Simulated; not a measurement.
# Phonons of BaTiO3 (R3m) against volume, part 2 of 3

Aim: how do the optical modes of BaTiO3 (R3m) move with volume?

DFT LDA, scalar-relativistic, plane waves, PAW; PAW set soft_1.

So far. Step 3 (Tight relaxation): The largest force component left is 0.12 meV/Å and the pressure is -0.003 GPa, within the tolerances set. The cell now holds 12.28 Å³/atom.

**4. Modes at rest**

The modes at rest are the reference of the series, and the response to a field gives the dielectric tensor and the Born charges.

input.yaml

```yaml
crystal:
  lattice:
    - [2.7881246926, 1.6097245418, 2.2804769423]
    - [-2.7881246926, 1.6097245418, 2.2804769423]
    - [0.0, -3.2194490836, 2.2804769423]
  atoms:
    - { symbol: O, position: [0.5084737327, 0.5084737327, 0.0126026264] }
    - { symbol: O, position: [0.0126026264, 0.5084737327, 0.5084737327] }
    - { symbol: O, position: [0.5084737327, 0.0126026264, 0.5084737327] }
    - { symbol: Ti, position: [0.4905298436, 0.4905298436, 0.4905298436] }
    - { symbol: Ba, position: [0.9991200645, -0.0008799355, -0.0008799355] }
kpoints:
  mp_grid: { grid: [9, 9, 9] }
hamiltonian:
  xc: lda
  pseudopotentials: { kind: paw, paw: { folder: soft_1 }, xc_functional: pbe }
scf:
  occupations: { method: fixed }
output:
  eigenvalues: true
phonons:
  method: dfpt
  dielectric: true
  rigid_motions: translations
  raman: true
```

Started as:

```sh
$ dft run input.yaml --threads 8 --pin off --max-ram 16384MiB --backend cpu --events-out ev --progress --plain --runs-dir out
```

Numbers of over 12 decimals in the logs are rounded to 6 here.

Log:

```text
[...]
Crystal: 5 atoms, lattice volume = 61.410 Å³
Basis set: ecut = 420 eV, 1213 PW (Γ), exchange–correlation on 54×54×54 points (8 copies of the dense FFT grid, shifted against one another)
Bands: 25, of which v1, the nominal top of the filled ones, is band 20 counted from 1 (19 counted from 0)
Symmetry: 6 space group operations
k-points: 365 of 729 (irreducible under 1 space group operation, time reversal used)
[...]
SCF iter   1: F=—  HF=-9905.107348 eV  |F-HF|=—  |Δ(HF+E_count)|=         —  Δρ=5.42e-2  dr2=1.86e0  ethr=3.10e-3  ⟨swp⟩=4.8  Hψ=35543  notcnv=0  defer=744
[...]
SCF iter  10: F=-9904.640631 eV  HF=-9904.640631 eV  |F-HF|=1.82e-12  |Δ(HF+E_count)|=  1.31e-10  Δρ=1.33e-7  dr2=8.39e-12  ethr=1.00e-12  ⟨swp⟩=11.7  Hψ=59047  notcnv=0
SCF 1 converged in 10 iterations: F = -9904.640631 eV  dr2 = 8.39e-12
[...]
NSCF: frozen V_eff on 13 k-points
DFPT response loops at Γ: preconditioner auto → none (the input reference at scf.mixing.eps_inf says where Resta's filter doesn't serve); β = 0.50; Broyden in place of MSR1
── the response to a field inside a basis, on 10×10×10 k-points: an SCF that follows is theirs, and a resumed run solves both again ──
Bands: 21, of which v1, the nominal top of the filled ones, is band 20 counted from 1 (19 counted from 0)
k-points: 110 of 1000 (time reversal used)
[...]
Eigensolver: Dense (110 Hₖ)
SCF iter   1: F=—  HF=-9904.633022 eV  |F-HF|=—  |Δ(HF+E_count)|=         —  Δρ=3.67e-4  dr2=1.73e-5  ethr=1.00e-1
[...]
SCF iter   7: F=-9904.633017 eV  HF=-9904.633017 eV  |F-HF|=3.64e-12  |Δ(HF+E_count)|=  3.27e-11  Δρ=9.31e-8  dr2=6.47e-12  ethr=1.00e-12
SCF 1 converged in 7 iterations: F = -9904.633017 eV  dr2 = 6.47e-12
[...]
SCF converged after 10 iterations
Free energy (F): -9904.640631 eV
[...]
Internal energy: -9904.640631 eV  (E = F + TS)
E sigma→0 (E₀):  -9904.640631 eV
Fermi energy:    10.441936 eV
[...]
--- Band table (eV; the first three rows and the last of 365) ---
  k-point 0: bands = [... 16 lower, 9.2943, 10.1934, 10.2946, 10.2946, 12.6310, 12.6310, 12.7451, 15.0848, ... 1 higher]
  k-point 1: bands = [... 16 lower, 9.2030, 9.9316, 10.2161, 10.2328, 12.6664, 12.8726, 12.8942, 15.0875, ... 1 higher]
  k-point 2: bands = [... 16 lower, 8.9671, 9.4219, 10.0110, 10.0423, 12.7129, 13.3757, 13.4235, 15.0885, ... 1 higher]
  k-point 364: bands = [... 16 lower, 9.1456, 9.1562, 9.4505, 9.5612, 13.1775, 14.3172, 14.3569, 15.5882, ... 1 higher]
--- Phonons (Γ-DFPT): 7 representative perturbations + reference, on 365 of 729 k-points (Σ response iterations 24) ---
  k mesh reduced under 1 symmetry operation, with k and −k counted as one. Each operation leaves every solved perturbation unchanged. A smaller set is not considered because the run solves the response to a homogeneous field
  ASR residual: 5.119e-5 → 0.000e0 eV/Å²; symmetrization residual: 1.506e-5 eV/Å²
  ASR residual per site (eV/Å²): 5.12e-5 4.58e-5 4.58e-5 2.59e-5 2.01e-5
  Γ frequencies (cm⁻¹): 0.00 0.00 0.00 156.29 156.29 176.49 182.74 182.74 219.12 280.88 294.07 294.07 483.80 483.80 510.97
  ε∞ (high-frequency dielectric tensor):
        6.351553     0.000000    -0.000000
        0.000000     6.351553    -0.000000
       -0.000000    -0.000000     6.049333
  ε⁰ (static dielectric tensor: ions relaxed, cell fixed):
      108.618705     0.000000    -0.000000
        0.000000   108.618705    -0.000000
       -0.000000    -0.000000    54.325343
  ε⁰ − ε∞ (ionic part):
      102.267151     0.000000    -0.000000
        0.000000   102.267151    -0.000000
       -0.000000    -0.000000    48.276010
  softest optical mode at Γ: 156.29 cm⁻¹; the repairs (sum rule, projections) moved no ω² at Γ by more than (2.17 cm⁻¹)²
  Born effective charges Z* (e; rows j = field, columns β = displacement):
    site 0:
        -2.06446   -0.00000    0.00000
        -0.00000   -4.37442    1.53304
         0.00000    1.41630   -3.01019
    site 1:
        -3.79693   -1.00024   -1.32765
        -1.00024   -2.64195   -0.76652
        -1.22655   -0.70815   -3.01019
    site 2:
        -3.79693    1.00024    1.32765
         1.00024   -2.64195   -0.76652
         1.22655   -0.70815   -3.01019
    site 3:
         6.85382    0.00000   -0.00000
         0.00000    6.85382   -0.00000
        -0.00000   -0.00000    6.25267
    site 4:
         2.80450    0.00000   -0.00000
         0.00000    2.80450   -0.00000
        -0.00000   -0.00000    2.77789
  Z* charge neutrality: 1.983e-3 e pre-enforcement
  solved inside a basis spanned on kpoints, on 10×10×10 k-points: ε∞ is read to err by 1.9e-2, Z* by 2.4e-2 e (field_mesh: kpoints solves on kpoints); Z* is corrected for what the basis lacks
  Raman tensors (in the event stream and the table raman_tensors.tsv): an entry may err by 2.0e-1 Å², one of the second-order susceptibility by 2.3e-1 pm/V (basis, points and sum rule); their sum over the sites missed zero by 1.508e-4 Å² ahead of its enforcement
  optical modes at Γ without the LO–TO term, one row a degenerate level:
      ω (cm⁻¹)  modes    IR ((D/Å)²/amu)  static Raman (Å⁴/amu)  depolarisation
        156.29      2           133.9291               409.9758           0.750
        176.49      1             9.9768                36.7064           0.043
        182.74      2            11.6021               152.5470           0.750
        219.12      1            49.8557              1307.4355           0.024
        280.88      1             0.0000                 0.0000               —
        294.07      2             0.0021                32.1620           0.750
        483.80      2            13.7770               137.3850           0.750
        510.97      1             8.1840               742.4333           0.008
  optical modes at Γ + LO–TO along q̂ = [1.0000, 0.0000, 0.0000]:
      ω (cm⁻¹)  modes    IR ((D/Å)²/amu)  static Raman (Å⁴/amu)  depolarisation
        156.29      1            66.9645               204.9879           0.750
        176.49      1             9.9768                36.7064           0.043
        180.72      1             0.0028                18.5579           0.750
        182.74      1             5.8010                76.2735           0.750
        219.12      1            49.8557              1307.4355           0.024
        280.88      1             0.0000                 0.0000               —
        294.07      1             0.0000                16.4252           0.750
        294.07      1             0.0010                16.0810           0.750
        451.09      1             3.4645                 1.1205           0.750
        483.80      1             6.8885                68.6925           0.750
        510.97      1             8.1840               742.4333           0.008
        700.94      1            76.1877               107.9428           0.750
  optical modes at Γ + LO–TO along q̂ = [0.0000, 1.0000, 0.0000]:
      ω (cm⁻¹)  modes    IR ((D/Å)²/amu)  static Raman (Å⁴/amu)  depolarisation
        156.29      1            66.9645               204.9879           0.750
        176.49      1             9.9768                36.7064           0.043
        180.72      1             0.0028                18.5579           0.750
        182.74      1             5.8010                76.2735           0.750
        219.12      1            49.8557              1307.4355           0.024
        280.88      1             0.0000                 0.0000               —
        294.07      1             0.0000                16.4252           0.750
        294.07      1             0.0010                16.0810           0.750
        451.09      1             3.4645                 1.1205           0.750
        483.80      1             6.8885                68.6925           0.750
        510.97      1             8.1840               742.4333           0.008
        700.94      1            76.1877               107.9428           0.750
  optical modes at Γ + LO–TO along q̂ = [0.0000, 0.0000, 1.0000]:
      ω (cm⁻¹)  modes    IR ((D/Å)²/amu)  static Raman (Å⁴/amu)  depolarisation
        156.29      2           133.9291               409.9758           0.750
        182.74      2            11.6021               152.5470           0.750
        183.92      1             0.0185                81.6344           0.015
        280.88      1             0.0000                 0.0000               —
        294.07      2             0.0021                32.1620           0.750
        463.88      1             5.0885                29.6042           0.007
        483.80      2            13.7770               137.3850           0.750
        694.08      1            62.9095               878.4338           0.010
```

Elapsed: 7 min, on 8 threads of Arm Neoverse N1, shared host; peak memory 2.5 GiB; 53 min of CPU time.

Numbers from this step:

- sum-rule residual before enforcement: 5.12e-5 eV/Å²
- miss of the charge sum rule: 0.001983 e
- estimated error of the dielectric tensor: 0.01916
- estimated error of the Born charges: 0.02358 e
- point group: 3m
- highest optical mode at the zone centre (no LO-TO term): 511.0 cm⁻¹
- lowest optical zone-centre mode: 156.3 cm⁻¹
- mean high-frequency dielectric constant: 6.251
- largest Born charge (third of the trace): 6.653 e
- mean static dielectric constant: 90.52
- top of the zone-centre spectrum with the field: 700.9 cm⁻¹

Without the LO-TO term. Patterns of degenerate modes are one choice out of their space. The modes at Γ (shares of kinetic energy by element, %):

| mode | frequency (cm⁻¹) | symmetry | O % | Ti % | Ba % |
| --- | --- | --- | --- | --- | --- |
| 1 | 0.0 | acoustic | 21 | 21 | 59 |
| 2 | 0.0 | acoustic | 21 | 21 | 59 |
| 3 | 0.0 | acoustic | 21 | 21 | 59 |
| 4 | 156.3 | E | 77 | 13 | 9 |
| 5 | 156.3 | E | 77 | 13 | 9 |
| 6 | 176.5 | A1 | 45 | 16 | 40 |
| 7 | 182.7 | E | 3 | 66 | 32 |
| 8 | 182.7 | E | 3 | 66 | 32 |
| 9 | 219.1 | A1 | 35 | 64 | 2 |
| 10 | 280.9 | A2 | 100 | 0 | 0 |
| 11 | 294.1 | E | 100 | 0 | 0 |
| 12 | 294.1 | E | 100 | 0 | 0 |
| 13 | 483.8 | E | 99 | 1 | 0 |
| 14 | 483.8 | E | 99 | 1 | 0 |
| 15 | 511.0 | A1 | 100 | 0 | 0 |

Displacements in mode 5 (156.3 cm⁻¹), the largest set to 1:
```
O1   0.91 -0.43  0.03
O2   0.96 -0.35  0.05
O3   1.00 -0.44 -0.08
Ti4 -0.40  0.17  0.00
Ba5 -0.19  0.08  0.00
```

Displacements in mode 12 (294.1 cm⁻¹), the largest set to 1:
```
O1   0.00  0.68  1.00
O2   0.59 -0.34 -0.50
O3  -0.59 -0.34 -0.50
Ti4  0.00  0.01  0.00
Ba5  0.00  0.00  0.00
```

Optical modes at the zone centre, without and with the macroscopic field of the longitudinal modes; each column is sorted by frequency, so a row need not hold one and the same mode. Modes with and without the field, by row:

| rank among optical modes | no field (cm⁻¹) | q along (1, 0, 0) (cm⁻¹) | q along (0, 0, 1) (cm⁻¹) |
| --- | --- | --- | --- |
| 1 | 156.3 | 156.3 | 156.3 |
| 2 | 156.3 | 176.5 | 156.3 |
| 3 | 176.5 | 180.7 | 182.7 |
| 4 | 182.7 | 182.7 | 182.7 |
| 5 | 182.7 | 219.1 | 183.9 |
| 6 | 219.1 | 280.9 | 280.9 |
| 7 | 280.9 | 294.1 | 294.1 |
| 8 | 294.1 | 294.1 | 294.1 |
| 9 | 294.1 | 451.1 | 463.9 |
| 10 | 483.8 | 483.8 | 483.8 |
| 11 | 483.8 | 511 | 483.8 |
| 12 | 511 | 700.9 | 694.1 |

Born charge (rows field, columns displacement) (e), principal values of the symmetric part by kind of site:

| atom | atoms with these values | low | middle | high | mean |
| --- | --- | --- | --- | --- | --- |
| O1 | 3 | -5.32 | -2.07 | -2.06 | -3.15 |
| Ti4 | 1 | 6.25 | 6.85 | 6.85 | 6.65 |
| Ba5 | 1 | 2.78 | 2.80 | 2.80 | 2.80 |

In full for Ti4:

```
6.85 0.00 0.00
0.00 6.85 0.00
0.00 0.00 6.25
```

High-frequency dielectric tensor:

```
6.35 0.00 0.00
0.00 6.35 0.00
0.00 0.00 6.05
```

Static dielectric tensor (ions relaxed, fixed cell):

```
108.6   0.0   0.0
  0.0 108.6   0.0
  0.0   0.0  54.3
```

Transverse modes. Infrared lines, with heights relative to the strongest:

| position (cm⁻¹) | label | relative intensity |
| --- | --- | --- |
| 156 | E | 100 |
| 176 | A1 | 7.4 |
| 183 | E | 8.7 |
| 219 | A1 | 37 |
| 281 | A2 | 0.0 |
| 294 | E | 0.0 |
| 484 | E | 10 |
| 511 | A1 | 6.1 |

Activity x (w_L - w)^4 (n + 1)/w, 532 nm, 300 K; modes without the macroscopic field alone. Lines of the Raman spectrum (strongest = 100):

| position (cm⁻¹) | label | relative intensity |
| --- | --- | --- |
| 156 | E | 55 |
| 176 | A1 | 4.0 |
| 183 | E | 16 |
| 219 | A1 | 100 |
| 281 | A2 | 0.0 |
| 294 | E | 1.6 |
| 484 | E | 3.2 |
| 511 | A1 | 16 |

Before it was imposed, the acoustic sum rule was missed by 5.1e-5 eV/Å² and the charge sum rule by 0.0020 e. Small misses are needed for a sound result but don't prove that mesh and cutoff are converged. The lowest optical mode is real, 156 cm⁻¹.

**5. A member of the series: 1.06 times the volume at rest**

The cell is set to 1.06 times the volume at rest, and shape and atoms relax at that volume.

input.yaml, the sections that differ from step 4:

```yaml
crystal:
  lattice:
    - [2.8400561015, 1.6397071547, 2.3297112566]
    - [-2.8400561015, 1.6397071547, 2.3297112566]
    - [0.0, -3.2794143094, 2.3297112566]
  atoms:
    - { symbol: O, position: [0.5101899716, 0.5101899716, 0.01824376] }
    - { symbol: O, position: [0.01824376, 0.5101899716, 0.5101899716] }
    - { symbol: O, position: [0.5101899716, 0.01824376, 0.5101899716] }
    - { symbol: Ti, position: [0.4844301801, 0.4844301801, 0.4844301801] }
    - { symbol: Ba, position: [0.9961461166, -0.0038538834, -0.0038538834] }
output:
  forces: true
  stress: true
  eigenvalues: true
relax:
  adjacent_minimum: "off"
  f_tol: 0.001
  max_steps: 60
  cell: { stress_tol: 0.01, fix: [volume] }
# kpoints, hamiltonian, scf: as in step 4
# phonons: removed
```

Log:

```text
[...]
Crystal: 5 atoms, lattice volume = 65.095 Å³
Basis set: ecut = 420 eV, 1309 PW (Γ)
Bands: 25, of which v1, the nominal top of the filled ones, is band 20 counted from 1 (19 counted from 0)
Symmetry: 6 space group operations
[...]
k-points: 85 of 729 (time reversal used)
[...]
cell:  # Å, volume = 65.0948 Å³
    - [2.838291, 1.638688, 2.332609]
    - [-2.838291, 1.638688, 2.332609]
    - [1.0720431484763633e-19, -3.277377, 2.332609]
  atoms:
    - { symbol: O, position: [0.510883, 0.510883, 0.020877] }
    - { symbol: O, position: [0.020877, 0.510883, 0.510883] }
    - { symbol: O, position: [0.510883, 0.020877, 0.510883] }
    - { symbol: Ti, position: [0.481939, 0.481939, 0.481939] }
    - { symbol: Ba, position: [0.994619, -0.00538104, -0.00538104] }
[key lines of the parts left out:]
SCF converged after 6 iterations
Free energy (F): -9904.555323 eV
Fermi energy:    9.568491 eV
P = ⅓ Tr σ = -6.8395 GPa (-68.395 kbar)
```

The job ended after 28 s (8 threads; peak memory 0.58 GiB; 3.4 min of CPU time).

Step by step:

| step | energy less that of the first step (eV) | largest force component (eV/Å) | pressure (GPa) | volume (Å³) |
| --- | --- | --- | --- | --- |
| 1 | 0.0000 | 0.1940 | -7.96 | 65.09 |
| 2 | -0.0008 | 0.2414 | -7.73 | 65.09 |
| 3 | -0.0021 | 0.1904 | -7.55 | 65.09 |
| 4 | -0.0040 | 0.0309 | -6.88 | 65.09 |
| 5 | -0.0042 | 0.0142 | -6.86 | 65.09 |
| 6 | -0.0043 | 0.0008 | -6.84 | 65.09 |
| 7* | -0.0043 | 0.0009 | -6.84 | 65.09 |

Relaxation steps marked * repeat the geometry before them on a plane-wave basis chosen anew for their cell, so energy and pressure can jump there.

Forces are held to the 6 operations that the run works with; a distortion that breaks them can't arise in this run.

| conventional cell, symmetrised | before | after | change |
| --- | --- | --- | --- |
| a (Å) | 5.680 | 5.677 | -0.1 % |
| b (Å) | 5.680 | 5.677 | -0.1 % |
| c (Å) | 6.989 | 6.998 | +0.1 % |
| volume (Å³/atom) | 13.02 | 13.02 | +0.0 % |

The atoms that moved most (Å, as changes of fractional coordinates times the final cell):

| atom | dx | dy | dz | length |
| --- | --- | --- | --- | --- |
| Ti4 | 0.000 | 0.000 | -0.017 | 0.017 |
| O1 | 0.000 | -0.006 | 0.009 | 0.011 |
| O2 | 0.006 | 0.003 | 0.009 | 0.011 |
| O3 | -0.006 | 0.003 | 0.009 | 0.011 |
| Ba5 | 0.000 | 0.000 | -0.011 | 0.011 |

The relaxed structure:

```cif
data_structure
_symmetry_space_group_name_H-M 'P 1'
_symmetry_Int_Tables_number 1
_cell_length_a 4.0227
_cell_length_b 4.0227
_cell_length_c 4.0227
_cell_angle_alpha 89.751
_cell_angle_beta 89.751
_cell_angle_gamma 89.751
_cell_volume 65.09
loop_
_atom_site_label
_atom_site_type_symbol
_atom_site_fract_x
_atom_site_fract_y
_atom_site_fract_z
_atom_site_occupancy
O1 O 0.51088 0.51088 0.02088 1
O2 O 0.02088 0.51088 0.51088 1
O3 O 0.51088 0.02088 0.51088 1
Ti4 Ti 0.48194 0.48194 0.48194 1
Ba5 Ba 0.99462 0.99462 0.99462 1
```

This step gave:

```
pressure          : -6.839 GPa
gap on the k-mesh : 2.572 eV
volume per atom   : 13.02 Å³
```

The largest force component left is 0.91 meV/Å, at a pressure of -6.84 GPa.

(Continued in part 3 of 3.)

[Logs are printed without paths, hosts, clocks, repeated set-up lines and the standing remarks that a program may print on its own settings, such as how far it seeks lower states.]

[Hosts, paths, dates, database ids (printed as entryN), source tags and the programs' standing remarks are cut or masked in the printed files.]
